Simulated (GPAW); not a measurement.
# Screening of a field by NbGe2N4 monolayer

How does NbGe2N4 monolayer screen a perpendicular field?

Calculated with GPAW 26.7.0; GPAW, PAW setups; layer in a repeated cell with vacuum, relaxation of atoms and in-plane cell, in the first sound run; inputs show where later runs differ.

## Step 1: The structure

The cell holds 7 atoms: 4 N, 2 Ge and 1 Nb. Cell: a = 3.020 Å, b = 3.020 Å, c = 25.426 Å, α = 90.0°, β = 90.0°, γ = 120.0°. Vacuum lies along c.

## Step 2: Relaxation

The atoms are relaxed first, since the surface dipole, and with it the work function, follows the positions of the outer layers.

Contents of run.py:

```python
import json
import numpy as np
from ase import Atoms
from ase.filters import FrechetCellFilter
from ase.optimize import BFGS
from gpaw import GPAW, PW

slab = Atoms(
    ['N', 'Ge', 'N', 'Nb', 'N', 'Ge', 'N'],
    positions=[
        [0.00000, 0.00000, 9.00000],
        [-0.00000, 1.74360, 9.58776],
        [-0.00000, 1.74360, 11.42776],
        [0.00000, 0.00000, 12.71284],
        [-0.00000, 1.74360, 13.99792],
        [-0.00000, 1.74360, 15.83792],
        [0.00000, 0.00000, 16.42568]],
    cell=[[3.02, 0.0, 0.0], [-1.51, 2.6154, 0.0], [0.0, 0.0, 25.4257]],
    pbc=[True, True, True],
    magmoms=[0.0, 0.0, 0.0, 1.0, 0.0, 0.0, 0.0])

slab.calc = GPAW(mode=PW(600), xc='PBE', kpts={'size': (12, 12, 1), 'gamma': True},
                 occupations={'name': 'fermi-dirac', 'width': 0.05}, nbands='200%',
                 convergence={'density': 1e-05}, maxiter=200,
                 symmetry={'tolerance': 1e-3}, txt='slab.txt')
result = {}
# The in-plane cell is free; stress needs a cell that repeats along all three vectors
path = []
opt = BFGS(FrechetCellFilter(slab, mask=[1, 1, 0, 0, 0, 1]), maxstep=0.2)
opt.attach(lambda: path.append((slab.get_potential_energy(), slab.positions.tolist(), slab.get_forces().tolist())))
result['relaxed'] = bool(opt.run(fmax=0.02, steps=45))
result['path'] = path
result['cell'] = slab.cell.tolist()
print('in-plane lattice', slab.cell.cellpar().round(4)[[0, 1, 5]])
energy = slab.get_potential_energy()
fermi = slab.calc.get_fermi_level()
v = slab.calc.get_electrostatic_potential().mean((0, 1)) - fermi
n = slab.calc.get_pseudo_density().mean((0, 1))
L = slab.cell[2, 2]
z = np.arange(len(v)) * L / len(v)
low, high = slab.positions[:, 2].min(), slab.positions[:, 2].max()
below, above = np.interp([low - 6.8, high + 6.8], z, v)
slopes = [np.interp(x, z, np.gradient(v, z)) for x in (low - 6.8, high + 6.8)]
eps = np.array([[slab.calc.get_eigenvalues(k, s) for k in range(len(slab.calc.get_ibz_k_points()))]
                for s in range(slab.calc.get_number_of_spins())]) - fermi
top, bottom = eps[eps < 0].max(), eps[eps > 0].min()
dipole = slab.get_dipole_moment()[2]
print(f'energy {energy:.4f} eV, Fermi level {fermi:.4f} eV, dipole {dipole:.5f} e A')
print(f'potential 6.8 A off the faces, from the Fermi level: lower {below:.4f} eV, upper {above:.4f} eV')
print(f'slope of the potential there: lower {slopes[0]:.5f}, upper {slopes[1]:.5f} eV/A')
print(f'nearest levels on the mesh: {top:.4f} and {bottom:.4f} eV')
print('magnetic moment', round(slab.get_magnetic_moment(), 3))
result.update(energy=energy, fermi=fermi, dipole=dipole, below=below, above=above, slopes=slopes, edges=[top, bottom],
              z=z.tolist(), v=v.tolist(), n=n.tolist(), positions=slab.positions.tolist(),
              forces=slab.get_forces(apply_constraint=False).tolist(), moments=slab.get_magnetic_moments().tolist())
json.dump(result, open('result.json', 'w'))
```

On the command line:

```
$ OMP_NUM_THREADS=1 OPENBLAS_NUM_THREADS=1 python run.py
```

The log of the run:

```text
Step          Energy          fmax
BFGS:    0      -54.267563        2.040508
BFGS:    1      -54.379093        0.870625
BFGS:    2      -54.449492        0.324452
BFGS:    3      -54.463913        0.216401
BFGS:    4      -54.471992        0.148225
BFGS:    5      -54.479838        0.129189
BFGS:    6      -54.490247        0.123926
BFGS:    7      -54.496120        0.053079
BFGS:    8      -54.497627        0.017258
in-plane lattice [  3.0431   3.0431 120.    ]
energy -54.4896 eV, Fermi level 0.1564 eV, dipole 0.00118 e A
potential 6.8 A off the faces, from the Fermi level: lower 5.6903 eV, upper 5.6919 eV
slope of the potential there: lower -0.00081, upper 0.00010 eV/A
nearest levels on the mesh: -0.0621 and 0.0180 eV
magnetic moment 0.735
```

Elapsed: 27 min, on 1 thread of Arm Neoverse V2, shared host; peak memory 0.89 GiB.

Numbers from this step:

```yaml
dipole_along_the_normal: 0.001182 e·Å
levels_nearest_the_fermi_level_on_the_mesh: -0.06206, 0.01798 eV from the Fermi level
site_moments: 0.002883, 0.005351, -0.001679, 0.4671, -0.001679, 0.005351, 0.002883 μB
sum_of_the_site_moments: 0.4803 μB
```

The electrostatic potential energy of an electron (without an applied field's), less the Fermi level, planar mean oscillates, so the rows of the table below give means over windows of 1.15 Å about each position, cut where the curve ends. Its maxima inside the range that stand out by 2 % of the span (Å: eV): 10.8: 0.764, 11.9: -7.96, 13.5: -7.96, 14.7: 0.766. Its minima: 9.5: -22.5, 11.5: -11.6, 12.7: -25.2, 13.9: -11.6, 15.9: -22.5.

Electrostatic potential energy of an electron (without an applied field's), less the Fermi level, planar mean against z; means over each step:

| z (Å) | electrostatic potential energy of an electron (without an applied field's), less the Fermi level, planar mean (eV) |
| --- | --- |
| 0.57 | 5.69 |
| 1.72 | 5.69 |
| 2.88 | 5.69 |
| 4.02 | 5.69 |
| 5.17 | 5.69 |
| 6.33 | 5.67 |
| 7.47 | 5.26 |
| 8.62 | -7.32 |
| 9.77 | -16.0 |
| 10.92 | -2.80 |
| 12.07 | -13.7 |
| 13.22 | -15.2 |
| 14.37 | -3.78 |
| 15.52 | -14.0 |
| 16.67 | -9.94 |
| 17.82 | 5.04 |
| 18.97 | 5.67 |
| 20.12 | 5.69 |
| 21.27 | 5.69 |
| 22.42 | 5.69 |
| 23.57 | 5.69 |
| 24.72 | 5.69 |

Table of pseudo valence density, planar mean by z:

| z (Å) | pseudo valence density, planar mean (e/Å³) |
| --- | --- |
| 6.0 | 1.2e-4 |
| 6.5 | 6.0e-4 |
| 7.0 | 0.00312 |
| 7.5 | 0.0166 |
| 8.0 | 0.0909 |
| 8.5 | 0.429 |
| 9.0 | 0.839 |
| 9.5 | 0.307 |
| 10.0 | 0.297 |
| 10.5 | 0.215 |
| 11.0 | 0.391 |
| 11.5 | 0.711 |
| 12.0 | 0.649 |
| 12.5 | 1.25 |
| 13.0 | 1.11 |
| 13.5 | 0.666 |
| 14.0 | 0.684 |
| 14.5 | 0.338 |
| 15.0 | 0.216 |
| 15.5 | 0.279 |
| 16.0 | 0.442 |
| 16.5 | 0.803 |
| 17.0 | 0.354 |
| 17.5 | 0.0687 |
| 18.0 | 0.0125 |
| 18.5 | 0.00243 |
| 19.0 | 4.8e-4 |
| 19.5 | 9.6e-5 |

Site moment by atom:

| atom | site moment (μB) |
| --- | --- |
| N1 | 0.003 |
| Ge2 | 0.005 |
| N3 | -0.002 |
| Nb4 | 0.467 |
| N5 | -0.002 |
| Ge6 | 0.005 |
| N7 | 0.003 |

The relaxation lowered the energy of the cell by 0.230 eV (energies extrapolated to zero smearing; the optimiser's log prints free energies). The largest force left on a free atom is 0.017 eV/Å.

## Step 3: The slab's potential

With the geometry fixed, the planar mean of the potential gives the vacuum level on each side.

This step: GPAW, PAW setups; slab in vacuum (GPAW 26.7.0).

The cell differs from the one that the last finished run ended in (c 25.426 → 25.515 Å).

Contents of run.py:

```python
import json
import numpy as np
from ase import Atoms
from gpaw import GPAW, PW

slab = Atoms(
    ['N', 'Ge', 'N', 'Nb', 'N', 'Ge', 'N'],
    positions=[
        [-0.00000, -0.00000, 9.00000],
        [0.00000, 1.75696, 9.64354],
        [0.00000, 1.75696, 11.53333],
        [0.00000, 0.00000, 12.75732],
        [0.00000, 1.75696, 13.98132],
        [0.00000, 1.75696, 15.87110],
        [-0.00000, -0.00000, 16.51465]],
    cell=[[3.04315, 0.0, 0.0], [-1.52157, 2.63544, 0.0], [0.0, 0.0, 25.5146]],
    pbc=[True, True, False],
    magmoms=[0.0, 0.0, 0.0, 1.0, 0.0, 0.0, 0.0])

slab.calc = GPAW(mode=PW(500), xc='PBE', kpts={'size': (12, 12, 1), 'gamma': True},
                 occupations={'name': 'fermi-dirac', 'width': 0.05}, nbands='200%',
                 convergence={'density': 1e-05}, maxiter=200,
                 poissonsolver={'dipolelayer': 'xy'},
                 symmetry={'tolerance': 1e-3}, txt='slab.txt')
result = {}
energy = slab.get_potential_energy()
fermi = slab.calc.get_fermi_level()
v = slab.calc.get_electrostatic_potential().mean((0, 1)) - fermi
n = slab.calc.get_pseudo_density().mean((0, 1))
L = slab.cell[2, 2]
z = np.arange(len(v)) * L / len(v)
low, high = slab.positions[:, 2].min(), slab.positions[:, 2].max()
below, above = np.interp([low - 6.8, high + 6.8], z, v)
slopes = [np.interp(x, z, np.gradient(v, z)) for x in (low - 6.8, high + 6.8)]
eps = np.array([[slab.calc.get_eigenvalues(k, s) for k in range(len(slab.calc.get_ibz_k_points()))]
                for s in range(slab.calc.get_number_of_spins())]) - fermi
top, bottom = eps[eps < 0].max(), eps[eps > 0].min()
dipole = slab.get_dipole_moment()[2]
print(f'energy {energy:.4f} eV, Fermi level {fermi:.4f} eV, dipole {dipole:.5f} e A')
print(f'potential 6.8 A off the faces, from the Fermi level: lower {below:.4f} eV, upper {above:.4f} eV')
print(f'slope of the potential there: lower {slopes[0]:.5f}, upper {slopes[1]:.5f} eV/A')
print(f'nearest levels on the mesh: {top:.4f} and {bottom:.4f} eV')
print('magnetic moment', round(slab.get_magnetic_moment(), 3))
result.update(energy=energy, fermi=fermi, dipole=dipole, below=below, above=above, slopes=slopes, edges=[top, bottom],
              z=z.tolist(), v=v.tolist(), n=n.tolist(), positions=slab.positions.tolist(),
              forces=slab.get_forces(apply_constraint=False).tolist(), moments=slab.get_magnetic_moments().tolist())
json.dump(result, open('result.json', 'w'))
```

The log of the run:

```text
energy -52.8305 eV, Fermi level 0.1585 eV, dipole 0.00252 e A
potential 6.8 A off the faces, from the Fermi level: lower 5.6795 eV, upper 5.6591 eV
slope of the potential there: lower -0.00085, upper 0.00085 eV/A
nearest levels on the mesh: -0.0540 and 0.0178 eV
magnetic moment 0.733
```

It took 2.3 min on 1 thread; peak memory 0.38 GiB.

This step gave:

```yaml
dipole_along_the_normal: 0.002515 e·Å
levels_nearest_the_fermi_level_on_the_mesh: -0.05396, 0.01778 eV from the Fermi level
upper_work_function: 5.659 eV
lower_work_function: 5.679 eV
site_moments: 0.002842, 0.005394, -0.001584, 0.4657, -0.001584, 0.005394, 0.002842 μB
sum_of_the_site_moments: 0.4790 μB
```

The electrostatic potential energy of an electron (without an applied field's), less the Fermi level, planar mean oscillates, so the rows of the table below give means over windows of 1.04 Å about each position, cut where the curve ends. Its maxima inside the range that stand out by 2 % of the span (Å: eV): 10.9: 0.747, 11.9: -7.90, 13.6: -7.90, 14.6: 0.738. Its minima: 9.5: -22.4, 11.5: -11.7, 12.8: -25.2, 14.0: -11.7, 16.0: -22.5.

Table of electrostatic potential energy of an electron (without an applied field's), less the Fermi level, planar mean by z; means over each step:

| z (Å) | electrostatic potential energy of an electron (without an applied field's), less the Fermi level, planar mean (eV) |
| --- | --- |
| 0.52 | 5.68 |
| 1.56 | 5.68 |
| 2.60 | 5.68 |
| 3.64 | 5.68 |
| 4.68 | 5.68 |
| 5.72 | 5.67 |
| 6.76 | 5.64 |
| 7.80 | 4.68 |
| 8.84 | -11.1 |
| 9.88 | -15.4 |
| 10.92 | -1.99 |
| 11.96 | -11.5 |
| 13.00 | -18.8 |
| 14.04 | -7.03 |
| 15.08 | -4.47 |
| 16.12 | -20.0 |
| 17.16 | -0.471 |
| 18.20 | 5.45 |
| 19.24 | 5.65 |
| 20.28 | 5.65 |
| 21.32 | 5.66 |
| 22.36 | 5.66 |
| 23.40 | 5.66 |
| 24.44 | 5.66 |

Table of pseudo valence density, planar mean by z:

z (Å), pseudo valence density, planar mean (e/Å³) and a bar:
```
      6.0       0.00 
      6.5       0.00 
      7.0       0.00 
      7.5       0.01 
      8.0       0.08 ##
      8.5       0.38 ##########
      9.0       0.81 #####################
      9.5       0.40 ##########
     10.0       0.30 ########
     10.5       0.22 ######
     11.0       0.36 #########
     11.5       0.69 #################
     12.0       0.67 #################
     12.5       1.16 #############################
     13.0       1.19 ##############################
     13.5       0.66 #################
     14.0       0.70 ##################
     14.5       0.37 #########
     15.0       0.22 #####
     15.5       0.31 ########
     16.0       0.37 #########
     16.5       0.82 #####################
     17.0       0.40 ##########
     17.5       0.08 ##
     18.0       0.01 
     18.5       0.00 
     19.0       0.00 
     19.5       0.00
```

Force by atom:

| atom | x (eV/Å) | y (eV/Å) | z (eV/Å) | size |
| --- | --- | --- | --- | --- |
| N1 | 0.0000 | 0.0000 | -0.0068 | 0.0068 |
| Ge2 | 0.0000 | 0.0000 | 0.0536 | 0.0536 |
| N3 | 0.0000 | 0.0000 | -0.0355 | 0.0355 |
| Nb4 | 0.0000 | 0.0000 | 0.0000 | 0.0000 |
| N5 | 0.0000 | 0.0000 | 0.0355 | 0.0355 |
| Ge6 | 0.0000 | 0.0000 | -0.0536 | 0.0536 |
| N7 | 0.0000 | 0.0000 | 0.0068 | 0.0068 |

The potential is flat to 8.5e-4 eV/Å where it is read, so the vacuum is wide enough.

## Step 4: In a field

A uniform field along the normal polarises the slab; the atoms stay fixed, so this is the electronic response alone.

run.py, as its differences from that of step 3:

```diff
@@ -4,2 +4,3 @@
 from gpaw import GPAW, PW
+from gpaw.external import ConstantElectricField
 
@@ -23,2 +24,3 @@
                  poissonsolver={'dipolelayer': 'xy'},
+                 external=ConstantElectricField(-0.2, [0, 0, 1]),
                  symmetry={'tolerance': 1e-3}, txt='slab.txt')
```

The log of the run:

```text
energy -52.8381 eV, Fermi level 0.1574 eV, dipole -0.07509 e A
potential 6.8 A off the faces, from the Fermi level: lower 4.8240 eV, upper 6.5182 eV
slope of the potential there: lower -0.00085, upper 0.00085 eV/A
nearest levels on the mesh: -0.0540 and 0.0178 eV
magnetic moment 0.733
```

Wall time 8.9 min (1 thread); peak memory 0.91 GiB.

Numbers from this step:

| Property | Result |
| --- | --- |
| dipole along the normal | -0.07509 e·Å |
| levels nearest the Fermi level on the mesh | -0.05397, 0.01775 eV from the Fermi level |
| site moments | 0.002906, 0.005399, -0.001403, 0.4657, -0.001783, 0.005390, 0.002786 μB |
| potential below the slab, the applied field's own ramp left out | 4.824 eV from the Fermi level |
| potential above the slab, the applied field's own ramp left out | 6.518 eV from the Fermi level |

The electrostatic potential energy of an electron (without an applied field's), less the Fermi level, planar mean oscillates, so the rows of the table below give means over windows of 1.04 Å about each position, cut where the curve ends. Its maxima inside the range that stand out by 2 % of the span (Å: eV): 10.9: 0.389, 11.9: -8.06, 13.6: -7.74, 14.6: 1.10. Its minima: 9.5: -23.0, 11.5: -11.9, 12.8: -25.2, 14.0: -11.5, 16.0: -21.9.

The electrostatic potential energy of an electron (without an applied field's), less the Fermi level, planar mean by z; means over each step:

| z (Å) | electrostatic potential energy of an electron (without an applied field's), less the Fermi level, planar mean (eV) |
| --- | --- |
| 0.52 | 4.98 |
| 1.56 | 4.82 |
| 2.60 | 4.82 |
| 3.64 | 4.82 |
| 4.68 | 4.82 |
| 5.72 | 4.82 |
| 6.76 | 4.79 |
| 7.80 | 3.85 |
| 8.84 | -11.8 |
| 9.88 | -16.0 |
| 10.92 | -2.33 |
| 11.96 | -11.6 |
| 13.00 | -18.7 |
| 14.04 | -6.79 |
| 15.08 | -4.03 |
| 16.12 | -19.4 |
| 17.16 | 0.307 |
| 18.20 | 6.30 |
| 19.24 | 6.50 |
| 20.28 | 6.51 |
| 21.32 | 6.52 |
| 22.36 | 6.52 |
| 23.40 | 6.52 |
| 24.44 | 6.52 |

Force by atom:

| atom | x (eV/Å) | y (eV/Å) | z (eV/Å) | size |
| --- | --- | --- | --- | --- |
| N1 | 0.000 | 0.000 | 0.053 | 0.053 |
| Ge2 | 0.000 | 0.000 | -0.050 | 0.050 |
| N3 | -0.002 | 0.001 | 0.038 | 0.038 |
| Nb4 | 0.000 | 0.000 | -0.056 | 0.056 |
| N5 | -0.002 | 0.001 | 0.109 | 0.109 |
| Ge6 | 0.000 | 0.000 | -0.157 | 0.157 |
| N7 | 0.000 | 0.000 | 0.067 | 0.067 |

The dipole is now -0.0751 e Å, against 0.0025 in the run without a field.

## Step 5: Field on

run.py, as its differences from that of step 4:

```diff
@@ -24,3 +24,3 @@
                  poissonsolver={'dipolelayer': 'xy'},
-                 external=ConstantElectricField(-0.2, [0, 0, 1]),
+                 external=ConstantElectricField(-0.1, [0, 0, 1]),
                  symmetry={'tolerance': 1e-3}, txt='slab.txt')
```

The log of the run:

```text
energy -52.8324 eV, Fermi level 0.1582 eV, dipole -0.03756 e A
potential 6.8 A off the faces, from the Fermi level: lower 5.2462 eV, upper 6.0935 eV
slope of the potential there: lower -0.00085, upper 0.00085 eV/A
nearest levels on the mesh: -0.0540 and 0.0177 eV
magnetic moment 0.733
```

Run time: 8.9 min. Hardware: 1 thread; peak memory 0.91 GiB.

This step gave:

| Quantity | Value |
| --- | --- |
| dipole along the normal | -0.03756 e·Å |
| levels nearest the Fermi level on the mesh | -0.05395, 0.01775 eV from the Fermi level |
| site moments | 0.002873, 0.005396, -0.001498, 0.4657, -0.001689, 0.005392, 0.002813 μB |
| potential below the slab, the applied field's own ramp left out | 5.246 eV from the Fermi level |
| potential above the slab, the applied field's own ramp left out | 6.093 eV from the Fermi level |

The electrostatic potential energy of an electron (without an applied field's), less the Fermi level, planar mean oscillates, so the rows of the table below give means over windows of 1.04 Å about each position, cut where the curve ends. Its maxima inside the range that stand out by 2 % of the span (Å: eV): 10.9: 0.566, 11.9: -7.98, 13.6: -7.82, 14.6: 0.920. Its minima: 9.5: -22.7, 11.5: -11.8, 12.8: -25.2, 14.0: -11.6, 16.0: -22.2.

The electrostatic potential energy of an electron (without an applied field's), less the Fermi level, planar mean by z; means over each step:

| z (Å) | electrostatic potential energy of an electron (without an applied field's), less the Fermi level, planar mean (eV) |
| --- | --- |
| 0.52 | 5.32 |
| 1.56 | 5.25 |
| 2.60 | 5.25 |
| 3.64 | 5.24 |
| 4.68 | 5.24 |
| 5.72 | 5.24 |
| 6.76 | 5.21 |
| 7.80 | 4.26 |
| 8.84 | -11.4 |
| 9.88 | -15.7 |
| 10.92 | -2.16 |
| 11.96 | -11.6 |
| 13.00 | -18.7 |
| 14.04 | -6.91 |
| 15.08 | -4.25 |
| 16.12 | -19.7 |
| 17.16 | -0.0773 |
| 18.20 | 5.88 |
| 19.24 | 6.08 |
| 20.28 | 6.09 |
| 21.32 | 6.09 |
| 22.36 | 6.09 |
| 23.40 | 6.09 |
| 24.44 | 6.09 |

Force by atom:

| atom | x (eV/Å) | y (eV/Å) | z (eV/Å) | size |
| --- | --- | --- | --- | --- |
| N1 | 0.000 | 0.000 | 0.024 | 0.024 |
| Ge2 | 0.000 | 0.000 | 0.002 | 0.002 |
| N3 | -0.002 | 0.001 | 0.000 | 0.002 |
| Nb4 | 0.000 | 0.000 | -0.028 | 0.028 |
| N5 | -0.002 | 0.001 | 0.073 | 0.073 |
| Ge6 | 0.000 | 0.000 | -0.105 | 0.105 |
| N7 | 0.000 | 0.000 | 0.037 | 0.037 |

The dipole is now -0.0376 e Å, against 0.0025 in the run without a field.

## Step 6: Field on

run.py, as its differences from that of step 5:

```diff
@@ -24,3 +24,3 @@
                  poissonsolver={'dipolelayer': 'xy'},
-                 external=ConstantElectricField(-0.1, [0, 0, 1]),
+                 external=ConstantElectricField(-0.05, [0, 0, 1]),
                  symmetry={'tolerance': 1e-3}, txt='slab.txt')
```

The log of the run:

```text
energy -52.8310 eV, Fermi level 0.1584 eV, dipole -0.01878 e A
potential 6.8 A off the faces, from the Fermi level: lower 5.4576 eV, upper 5.8814 eV
slope of the potential there: lower -0.00085, upper 0.00085 eV/A
nearest levels on the mesh: -0.0540 and 0.0177 eV
magnetic moment 0.733
```

Run time: 8.9 min. Hardware: 1 thread; peak memory 0.91 GiB.

(Part 1 of 2 ends here.)

[Logs are printed without paths, hosts, clocks, repeated set-up lines and the standing remarks that a program may print on its own settings, such as how far it seeks lower states.]

[Hosts, paths, dates, database ids (printed as entryN), source tags and the programs' standing remarks are cut or masked in the printed files.]
